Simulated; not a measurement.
Entries from a set of simulations; values are calculated unless marked as measured.

```
Alpha-Ga2S3 ferroelectric layer bilayer (AB) in a perpendicular field
1.0
     3.60438    0.00000    0.00000
    -1.80219    3.12148    0.00000
     0.00000    0.00000   32.95442
S Ga
6 4
Direct
  0.00000 0.00000 0.27310
  0.33333 0.66667 0.37214
  0.00000 0.00000 0.45332
  0.66667 0.33333 0.54671
  0.00000 0.00000 0.64555
  0.66667 0.33333 0.72690
  0.33333 0.66667 0.30529
  0.66667 0.33333 0.41864
  0.00000 0.00000 0.57872
  0.33333 0.66667 0.69209
# method: plane-wave DFT, PBE-D3(BJ), built-in PAW (and 1 further level or step)
# program: unnamed code
# settings of one run: cutoff 420 eV, 18×18×1 k-mesh, smearing width 0.02585 eV, 2 layers, stack alpha-Ga2S3 ferroelectric layer bilayer (AB), PAW set soft 2
# cost: 6 runs, 12 min in all on 4 threads of Intel Xeon at 2.50GHz (Skylake/Cascade Lake), shared host (the runs of this entry)
# notes: The program’s warnings: xc potential rough in thin density. Semilocal functionals give gaps that are too small, and excitons are not included. Spin-orbit coupling is left out.
# gap without field: 0.389 eV
# ionisation energy, upper face: 6.80 eV
# electron affinity, upper face: 6.41 eV
# step between the vacuum levels: 2.86 eV
# equivalent conductor thickness, atoms held: 15.1 Å
```

```
Blue phosphorene bilayer (AB) in a perpendicular field
1.0
     3.25746    0.00000    0.00000
    -1.62873    2.82104    0.00000
     0.00000    0.00000   23.82497
P
4
Direct
  0.66667 0.33333 0.37775
  0.33333 0.66667 0.42992
  0.00000 0.00000 0.57008
  0.66667 0.33333 0.62225
# method: plane-wave DFT, PBE-D3(BJ), built-in PAW (and 1 further level or step)
# program: unnamed code
# settings of one run: cutoff 420 eV, 18×18×1 k-mesh, smearing width 0.02585 eV, 2 layers, stack blue phosphorene bilayer (AB), PAW set soft 2
# cost: 12 runs, 4.7 min in all on 2 threads of Intel Xeon at 2.50GHz (Skylake/Cascade Lake), shared host (the runs of this entry)
# notes: The program’s warnings: xc potential rough in thin density. Semilocal functionals give gaps that are too small, and excitons are not included.
# gap without field: 1.16 eV
# ionisation energy, upper face: 5.62 eV
# electron affinity, upper face: 4.46 eV
# equivalent conductor thickness, atoms held: 7.60 Å
```

[Logs are printed without paths, hosts, clocks, repeated set-up lines and the standing remarks that a program may print on its own settings, such as how far it seeks lower states.]

[Hosts, paths, dates, database ids (printed as entryN), source tags and the programs' standing remarks are cut or masked in the printed files.]

[Maps of the electrostatic potential energy from the program leave out the sawtooth potential of an applied field or a dipole correction, so their vacuum need not be flat; planar profiles and work functions include it.]
